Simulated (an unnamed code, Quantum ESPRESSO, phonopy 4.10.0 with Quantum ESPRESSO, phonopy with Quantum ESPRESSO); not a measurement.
# RbCaHBr2 (P4/mmm): what a setting does to phonons from forces, part 2 of 2

Which setting is enough for the force constants of RbCaHBr2 (P4/mmm)?

Quantum ESPRESSO 7.5; DFT PBEsol, scalar-relativistic, plane waves, PseudoDojo norm-conserving pseudopotentials (first level; the others are named where they enter).

So far, highest optical zone-centre mode (no LO-TO term) (cm⁻¹): step 5 (from forces to phonons, shift 0.001 Å) 411; step 7 (displacement 0.005 Å) 411.

The structure was built from a prototype and need not be the compound's stable phase.

## Step 10: From forces to phonons, shift 0.05 Å

phonons.py

```python
import numpy as np
import phonopy

ph = phonopy.load('phonopy_disp.yaml', produce_fc=False, is_nac=False)
f = np.load('forces.npy')
ph.forces = f - f.mean(axis=1, keepdims=True)
ph.produce_force_constants()
ph.symmetrize_force_constants()
ph.run_qpoints([[0, 0, 0]])
print('THz', np.round(ph.qpoints.frequencies[0], 3))
ph.set_irreps([0, 0, 0], degeneracy_tolerance=0.05)
ph.show_irreps()
```

The run is started by

```
python phonons.py
```

Log:

```text
THz [-6.986 -0.839 -0.71  -0.71   0.     0.     0.     1.121  1.247  1.247
  4.987  8.594  8.594 12.348 12.348]

-------------------------------
  Irreducible representations
-------------------------------
q-point: [0. 0. 0.]
Point group: 4/mmm
Point group at q-point: 4/mmm

Original rotation matrices:

     1         2         3         4         5         6
 --------  --------  --------  --------  --------  --------
  1  0  0  -1  0  0   0 -1  0   0  1  0  -1  0  0   1  0  0
  0  1  0   0 -1  0   1  0  0  -1  0  0   0 -1  0   0  1  0
  0  0  1   0  0 -1   0  0  1   0  0 -1   0  0  1   0  0 -1

     7         8         9        10        11        12
 --------  --------  --------  --------  --------  --------
[...]
13        14        15        16
 --------  --------  --------  --------
 -1  0  0   1  0  0   0  1  0   0 -1  0
  0  1  0   0 -1  0   1  0  0  -1  0  0
  0  0 -1   0  0  1   0  0 -1   0  0  1

Transformation matrix:

 1.000  0.000  0.000
 0.000  1.000  0.000
 0.000  0.000  1.000

Rotation matrices after transformation matrix:

[...]
0  0  1   0  0 -1   0  0 -1   0  0  1   0  0 -1   0  0  1

    C2'       sgv      C2''       sgd
 --------  --------  --------  --------
 -1  0  0   1  0  0   0  1  0   0 -1  0
  0  1  0   0 -1  0   1  0  0  -1  0  0
  0  0 -1   0  0  1   0  0 -1   0  0  1

Character table:

  1 (  -6.986): A2u
    ( 1,   0.0) ( 1, 180.0) ( 1,   0.0) ( 1, 180.0) ( 1,   0.0) ( 1, 180.0)
    ( 1,   0.0) ( 1, 180.0) ( 1, 180.0) ( 1,   0.0) ( 1, 180.0) ( 1,   0.0)
    ( 1, 180.0) ( 1,   0.0) ( 1, 180.0) ( 1,   0.0)

  2 (  -0.839): B2u
    ( 1,   0.0) ( 1, 180.0) ( 1, 180.0) ( 1,   0.0) ( 1,   0.0) ( 1, 180.0)
[...]
( 1, 180.0) ( 1,   0.0) ( 1,   0.0) ( 1, 180.0)

  3 (  -0.710): Eu
[...]
( 0,   0.0) ( 0,   0.0) ( 0,   0.0) ( 0,   0.0)

  5 (  -0.000): Not found. Try adjusting tolerance value in IRREPS.
[...]
8 (   1.121): A2u
[...]
9 (   1.247): Eu
[...]
11 (   4.987): A2u
[...]
12 (   8.594): Eu
[...]
( 0,   0.0) ( 0,   0.0) ( 0,   0.0) ( 0,   0.0)

 14 (  12.348): Eu
    ( 2,   0.0) ( 2, 180.0) ( 0,   0.0) ( 0,   0.0) ( 2, 180.0) ( 2,   0.0)
    ( 0,   0.0) ( 0,   0.0) ( 0,   0.0) ( 0,   0.0) ( 0,   0.0) ( 0,   0.0)
    ( 0,   0.0) ( 0,   0.0) ( 0,   0.0) ( 0,   0.0)
```

The highest optical mode goes from 411.2 cm⁻¹ in the first run to 411.9 cm⁻¹ in the same cell.

## Step 11: The two compared: Quantum ESPRESSO PBEsol PseudoDojo 64, shift 0.001 A and Quantum ESPRESSO PBEsol PseudoDojo 64, shift 0.05 A

Modes are paired by rank here, not by symmetry.

Worked out from the results:

| Quantity | Value |
| --- | --- |
| root-mean-square difference | 0.58 cm⁻¹ |
| largest difference | 1.56 cm⁻¹ |

Mode numbers are those of the first run; the acoustic modes at Γ are left out. Frequencies side by side, by row:

```csv
q (reciprocal lattice),mode,"Quantum ESPRESSO PBEsol PseudoDojo 64, shift 0.001 A (cm⁻¹)","Quantum ESPRESSO PBEsol PseudoDojo 64, shift 0.05 A (cm⁻¹)"
0 0 0,1,-234.6,-233
0 0 0,2,-27.67,-27.98
0 0 0,3,-24,-23.68
0 0 0,4,-24,-23.68
0 0 0,8,37.59,37.4
0 0 0,9,41.3,41.6
0 0 0,10,41.3,41.6
0 0 0,11,165.9,166.3
0 0 0,12,286.7,286.7
0 0 0,13,286.7,286.7
0 0 0,14,411.2,411.9
0 0 0,15,411.2,411.9
```

The largest difference on the solved modes is 1.56 cm⁻¹, 0.38 % of the first level's highest frequency.

## Step 12: Forces on displaced atoms, shift 0.1 Å

No relaxation ended before, so this is the starting cell.

forces.py

```python
import os
import numpy as np
from ase.io import read, write
from ase.calculators.espresso import Espresso, EspressoProfile
from glob import glob

def calculator(label):
    return Espresso(profile=EspressoProfile(command='mpirun -n 2 pw.x -nk 2', pseudo_dir=os.path.abspath('pseudo')), directory=label,
                    pseudopotentials={'Rb': 'Rb.upf', 'Ca': 'Ca.upf', 'Br': 'Br.upf', 'H': 'H.upf'}, kpts=(4, 4, 4),
                    input_data=dict(ecutwfc=64.0, ecutrho=256.0, occupations='smearing', smearing='gaussian', degauss=0.002, conv_thr=1e-10,
                                    mixing_beta=0.7, electron_maxstep=200, tprnfor=True, tstress=False))

forces = []
for name in sorted(glob('POSCAR-*')):
    atoms = read(name, format='vasp')
    atoms.calc = calculator(name.replace('POSCAR', 'disp'))
    forces.append(atoms.get_forces())
    print(name, 'energy', round(atoms.get_potential_energy(), 6), 'eV  largest force', round(float(abs(forces[-1]).max()), 5), 'eV/A', flush=True)
np.save('forces.npy', np.array(forces))
```

POSCAR

```
Rb Ca Br H 
 1.0000000000000000
     5.3802666700000001    0.0000000000000000    0.0000000000000000
     0.0000000000000000    5.3802666700000001    0.0000000000000000
     0.0000000000000000    0.0000000000000000    5.3802666700000001
 Rb  Ca  Br  H  
   1   1   2   1
Direct
  0.0000000000000000  0.0000000000000000  0.0000000000000000
  0.5000000000000000  0.5000000000000000  0.5000000000000000
  0.5000000000000000  0.0000000000000000  0.5000000000000000
  0.0000000000000000  0.5000000000000000  0.5000000000000000
  0.5000000000000000  0.5000000000000000  0.0000000000000000
```

displace.py

```python
import phonopy
from phonopy.interface.calculator import read_crystal_structure, write_supercells_with_displacements

cell, info = read_crystal_structure('POSCAR', interface_mode='vasp')
ph = phonopy.Phonopy(cell, supercell_matrix=[1, 1, 1], primitive_matrix='P')
ph.generate_displacements(distance=0.1)
write_supercells_with_displacements('vasp', ph.supercell, ph.supercells_with_displacements)
ph.save('phonopy_disp.yaml')
print(len(ph.supercells_with_displacements), 'displaced supercells of', len(ph.supercell), 'atoms')
```

The run is started by

```
python displace.py
python forces.py
```

Log:

```text
POSCAR-001 energy -2664.820252 eV  largest force 0.03065 eV/A
POSCAR-002 energy -2664.803949 eV  largest force 0.58547 eV/A
POSCAR-003 energy -2664.805406 eV  largest force 0.53868 eV/A
POSCAR-004 energy -2664.820127 eV  largest force 0.06184 eV/A
```

The largest force components lie between 0.031 and 0.59 eV/Å.

## Step 13: From forces to phonons, shift 0.1 Å

phonons.py is that of step 10.

The run is started by

```
python phonons.py
```

Log:

```text
THz [-6.86  -0.86  -0.691 -0.691 -0.    -0.     0.     1.137  1.243  1.243
  5.045  8.614  8.614 12.357 12.357]

-------------------------------
  Irreducible representations
-------------------------------
q-point: [0. 0. 0.]
Point group: 4/mmm
Point group at q-point: 4/mmm

Original rotation matrices:

     1         2         3         4         5         6
 --------  --------  --------  --------  --------  --------
  1  0  0  -1  0  0   0 -1  0   0  1  0  -1  0  0   1  0  0
  0  1  0   0 -1  0   1  0  0  -1  0  0   0 -1  0   0  1  0
  0  0  1   0  0 -1   0  0  1   0  0 -1   0  0  1   0  0 -1

     7         8         9        10        11        12
 --------  --------  --------  --------  --------  --------
[...]
13        14        15        16
 --------  --------  --------  --------
 -1  0  0   1  0  0   0  1  0   0 -1  0
  0  1  0   0 -1  0   1  0  0  -1  0  0
  0  0 -1   0  0  1   0  0 -1   0  0  1

Transformation matrix:

 1.000  0.000  0.000
 0.000  1.000  0.000
 0.000  0.000  1.000

Rotation matrices after transformation matrix:

[...]
0  0  1   0  0 -1   0  0 -1   0  0  1   0  0 -1   0  0  1

    C2'       sgv      C2''       sgd
 --------  --------  --------  --------
 -1  0  0   1  0  0   0  1  0   0 -1  0
  0  1  0   0 -1  0   1  0  0  -1  0  0
  0  0 -1   0  0  1   0  0 -1   0  0  1

Character table:

  1 (  -6.860): A2u
    ( 1,   0.0) ( 1, 180.0) ( 1,   0.0) ( 1, 180.0) ( 1,   0.0) ( 1, 180.0)
    ( 1,   0.0) ( 1, 180.0) ( 1, 180.0) ( 1,   0.0) ( 1, 180.0) ( 1,   0.0)
    ( 1, 180.0) ( 1,   0.0) ( 1, 180.0) ( 1,   0.0)

  2 (  -0.860): B2u
    ( 1,   0.0) ( 1, 180.0) ( 1, 180.0) ( 1,   0.0) ( 1,   0.0) ( 1, 180.0)
[...]
( 1, 180.0) ( 1,   0.0) ( 1,   0.0) ( 1, 180.0)

  3 (  -0.691): Eu
[...]
( 0,   0.0) ( 0,   0.0) ( 0,   0.0) ( 0,   0.0)

  5 (  -0.000): Not found. Try adjusting tolerance value in IRREPS.
[...]
8 (   1.137): A2u
[...]
9 (   1.243): Eu
[...]
11 (   5.045): A2u
[...]
12 (   8.614): Eu
[...]
( 0,   0.0) ( 0,   0.0) ( 0,   0.0) ( 0,   0.0)

 14 (  12.357): Eu
    ( 2,   0.0) ( 2, 180.0) ( 0,   0.0) ( 0,   0.0) ( 2, 180.0) ( 2,   0.0)
    ( 0,   0.0) ( 0,   0.0) ( 0,   0.0) ( 0,   0.0) ( 0,   0.0) ( 0,   0.0)
    ( 0,   0.0) ( 0,   0.0) ( 0,   0.0) ( 0,   0.0)
```

The highest optical mode goes from 411.2 cm⁻¹ in the first run to 412.2 cm⁻¹ in the same cell.

## Step 14: Side by side: Quantum ESPRESSO PBEsol PseudoDojo 64, shift 0.001 A and Quantum ESPRESSO PBEsol PseudoDojo 64, shift 0.1 A

Modes are paired by rank here, not by symmetry.

Numbers from this step:

| Quantity | Value |
| --- | --- |
| root-mean-square difference | 1.93 cm⁻¹ |
| largest difference | 5.79 cm⁻¹ |

Mode numbers are those of the first run; the acoustic modes at Γ are left out. Frequencies side by side, by row:

```
q (reciprocal lattice)  mode  Quantum ESPRESSO PBEsol PseudoDojo 64, shift 0.001 A (cm⁻¹)  Quantum ESPRESSO PBEsol PseudoDojo 64, shift 0.1 A (cm⁻¹)
                 0 0 0     1                                                       -234.6                                                     -228.8
                 0 0 0     2                                                       -27.67                                                     -28.69
                 0 0 0     3                                                          -24                                                     -23.06
                 0 0 0     4                                                          -24                                                     -23.06
                 0 0 0     8                                                        37.59                                                      37.92
                 0 0 0     9                                                         41.3                                                      41.45
                 0 0 0    10                                                         41.3                                                      41.45
                 0 0 0    11                                                        165.9                                                      168.3
                 0 0 0    12                                                        286.7                                                      287.3
                 0 0 0    13                                                        286.7                                                      287.3
                 0 0 0    14                                                        411.2                                                      412.2
                 0 0 0    15                                                        411.2                                                      412.2
```

The largest difference on the solved modes is 5.8 cm⁻¹, 1.4 % of the first level's highest frequency, between 235i and 229i cm⁻¹ as paired by rank.

## Step 15: Displaced cells, shift 0.2 Å

No relaxation ended before, so this is the starting cell.

forces.py is that of step 12.

POSCAR is that of step 12.

displace.py: that of step 12 with these lines changed.

```diff
@@ -5,3 +5,3 @@
 ph = phonopy.Phonopy(cell, supercell_matrix=[1, 1, 1], primitive_matrix='P')
-ph.generate_displacements(distance=0.1)
+ph.generate_displacements(distance=0.2)
 write_supercells_with_displacements('vasp', ph.supercell, ph.supercells_with_displacements)
```

The run is started by

```
python displace.py
python forces.py
```

Log:

```text
POSCAR-001 energy -2664.816222 eV  largest force 0.06637 eV/A
POSCAR-002 energy -2664.750039 eV  largest force 1.2097 eV/A
POSCAR-003 energy -2664.757136 eV  largest force 1.08656 eV/A
POSCAR-004 energy -2664.815888 eV  largest force 0.11878 eV/A
```

The largest force components lie between 0.066 and 1.2 eV/Å.

## Step 16: From forces to phonons, shift 0.2 Å

phonons.py is that of step 13.

The run is started by

```
python phonons.py
```

Log:

```text
THz [-6.373 -0.942 -0.612 -0.612 -0.     0.     0.     1.2    1.224  1.224
  5.305  8.691  8.691 12.38  12.38 ]

-------------------------------
  Irreducible representations
-------------------------------
q-point: [0. 0. 0.]
Point group: 4/mmm
Point group at q-point: 4/mmm

Original rotation matrices:

     1         2         3         4         5         6
 --------  --------  --------  --------  --------  --------
  1  0  0  -1  0  0   0 -1  0   0  1  0  -1  0  0   1  0  0
  0  1  0   0 -1  0   1  0  0  -1  0  0   0 -1  0   0  1  0
  0  0  1   0  0 -1   0  0  1   0  0 -1   0  0  1   0  0 -1

     7         8         9        10        11        12
 --------  --------  --------  --------  --------  --------
[...]
13        14        15        16
 --------  --------  --------  --------
 -1  0  0   1  0  0   0  1  0   0 -1  0
  0  1  0   0 -1  0   1  0  0  -1  0  0
  0  0 -1   0  0  1   0  0 -1   0  0  1

Transformation matrix:

 1.000  0.000  0.000
 0.000  1.000  0.000
 0.000  0.000  1.000

Rotation matrices after transformation matrix:

[...]
0  0  1   0  0 -1   0  0 -1   0  0  1   0  0 -1   0  0  1

    C2'       sgv      C2''       sgd
 --------  --------  --------  --------
 -1  0  0   1  0  0   0  1  0   0 -1  0
  0  1  0   0 -1  0   1  0  0  -1  0  0
  0  0 -1   0  0  1   0  0 -1   0  0  1

Character table:

  1 (  -6.373): A2u
    ( 1,   0.0) ( 1, 180.0) ( 1,   0.0) ( 1, 180.0) ( 1,   0.0) ( 1, 180.0)
    ( 1,   0.0) ( 1, 180.0) ( 1, 180.0) ( 1,   0.0) ( 1, 180.0) ( 1,   0.0)
    ( 1, 180.0) ( 1,   0.0) ( 1, 180.0) ( 1,   0.0)

  2 (  -0.942): B2u
    ( 1,   0.0) ( 1, 180.0) ( 1, 180.0) ( 1,   0.0) ( 1,   0.0) ( 1, 180.0)
[...]
( 1, 180.0) ( 1,   0.0) ( 1,   0.0) ( 1, 180.0)

  3 (  -0.612): Eu
[...]
( 0,   0.0) ( 0,   0.0) ( 0,   0.0) ( 0,   0.0)

  5 (  -0.000): Not found. Try adjusting tolerance value in IRREPS.
[...]
8 (   1.200): Not found. Try adjusting tolerance value in IRREPS.
[...]
11 (   5.305): A2u
[...]
12 (   8.691): Eu
[...]
( 0,   0.0) ( 0,   0.0) ( 0,   0.0) ( 0,   0.0)

 14 (  12.380): Eu
    ( 2,   0.0) ( 2, 180.0) ( 0,   0.0) ( 0,   0.0) ( 2, 180.0) ( 2,   0.0)
    ( 0,   0.0) ( 0,   0.0) ( 0,   0.0) ( 0,   0.0) ( 0,   0.0) ( 0,   0.0)
    ( 0,   0.0) ( 0,   0.0) ( 0,   0.0) ( 0,   0.0)
```

The highest optical mode goes from 411.2 cm⁻¹ in the first run to 413.0 cm⁻¹ in the same cell.

## Step 17: The two compared: Quantum ESPRESSO PBEsol PseudoDojo 64, shift 0.001 A and Quantum ESPRESSO PBEsol PseudoDojo 64, shift 0.2 A

Modes are paired by rank here, not by symmetry.

Worked out from the results:

| Property | Result |
| --- | --- |
| root-mean-square difference | 7.54 cm⁻¹ |
| largest difference | 22.04 cm⁻¹ |

Mode numbers are those of the first run; the acoustic modes at Γ are left out. Frequencies side by side, by row:

| q (reciprocal lattice) | mode | Quantum ESPRESSO PBEsol PseudoDojo 64, shift 0.001 A (cm⁻¹) | Quantum ESPRESSO PBEsol PseudoDojo 64, shift 0.2 A (cm⁻¹) |
| --- | --- | --- | --- |
| 0 0 0 | 1 | -234.6 | -212.6 |
| 0 0 0 | 2 | -27.67 | -31.41 |
| 0 0 0 | 3 | -24 | -20.41 |
| 0 0 0 | 4 | -24 | -20.41 |
| 0 0 0 | 8 | 37.59 | 40.04 |
| 0 0 0 | 9 | 41.3 | 40.83 |
| 0 0 0 | 10 | 41.3 | 40.83 |
| 0 0 0 | 11 | 165.9 | 177 |
| 0 0 0 | 12 | 286.7 | 289.9 |
| 0 0 0 | 13 | 286.7 | 289.9 |
| 0 0 0 | 14 | 411.2 | 413 |
| 0 0 0 | 15 | 411.2 | 413 |

The largest difference on the solved modes is 22.0 cm⁻¹, 5.4 % of the first level's highest frequency, between 235i and 213i cm⁻¹ as paired by rank.

## Step 18: All levels side by side

Results are set side by side.

Optical modes at the zone centre, no LO-TO term. Levels:

```csv
level,volume (Å³/atom),highest (cm⁻¹),median (cm⁻¹),lowest optical (cm⁻¹),imaginary modes
"Quantum ESPRESSO PBEsol PseudoDojo 64, shift 0.001 A",31.15,411.2,41.3,-234.6,4
"Quantum ESPRESSO PBEsol PseudoDojo 64, shift 0.005 A",31.15,411.4,41.5,-234.5,4
"Quantum ESPRESSO PBEsol PseudoDojo 64, shift 0.05 A",31.15,411.9,41.6,-233,4
"Quantum ESPRESSO PBEsol PseudoDojo 64, shift 0.1 A",31.15,412.2,41.5,-228.8,4
"Quantum ESPRESSO PBEsol PseudoDojo 64, shift 0.2 A",31.15,413,40.8,-212.6,4
```

The highest mode spans 411.2 to 413.0 cm⁻¹ over the rows.

## Step 19: What came out

```json
{
 "highest and lowest optical mode, Quantum ESPRESSO PBEsol PseudoDojo 64, shift 0.001 A": "411 and -235 cm⁻¹",
 "highest and lowest optical mode, Quantum ESPRESSO PBEsol PseudoDojo 64, shift 0.005 A": "411 and -234 cm⁻¹",
 "highest and lowest optical mode, Quantum ESPRESSO PBEsol PseudoDojo 64, shift 0.05 A": "412 and -233 cm⁻¹",
 "highest and lowest optical mode, Quantum ESPRESSO PBEsol PseudoDojo 64, shift 0.1 A": "412 and -229 cm⁻¹",
 "highest and lowest optical mode, Quantum ESPRESSO PBEsol PseudoDojo 64, shift 0.2 A": "413 and -213 cm⁻¹",
 "highest optical zone-centre mode (no LO-TO term) (first level)": "411.2 cm⁻¹"
}
```

**Reading.** Of the settings tried, shift 0.005 Å and shift 0.05 Å hold all modes within 4 cm⁻¹ of the first run, whose highest mode lies at 411 cm⁻¹. With Quantum ESPRESSO PBEsol the optical modes of RbCaHBr2 at the zone centre run from 235i to 411 cm⁻¹, so the structure is a saddle point at this level. Without the LO-TO term the highest polar mode is the transverse one. The rows at large shifts hold anharmonic terms. Every level has imaginary modes at the zone centre, so this structure is a saddle point. Against the first run, shift 0.005 Å comes nearest (0.3 cm⁻¹ at most) and shift 0.2 Å is farthest (22.0 cm⁻¹). The first run is the reference of this series, not a converged limit; all members share the starting cell, since no relaxation ended. These are harmonic frequencies in the cell as listed, which was not relaxed: anharmonic shifts and linewidths are left out, and soft modes can hang on that cell. The unnamed code's run uses PAW files made for PBE under another functional. The structure is a hypothetical one, built on a prototype.

[Host names and launcher messages were left out of these logs when they were recorded.]

[Logs are printed without paths, hosts, clocks, repeated set-up lines and the standing remarks that a program may print on its own settings, such as how far it seeks lower states.]

[Hosts, paths, dates, database ids (printed as entryN), source tags and the programs' standing remarks are cut or masked in the printed files.]
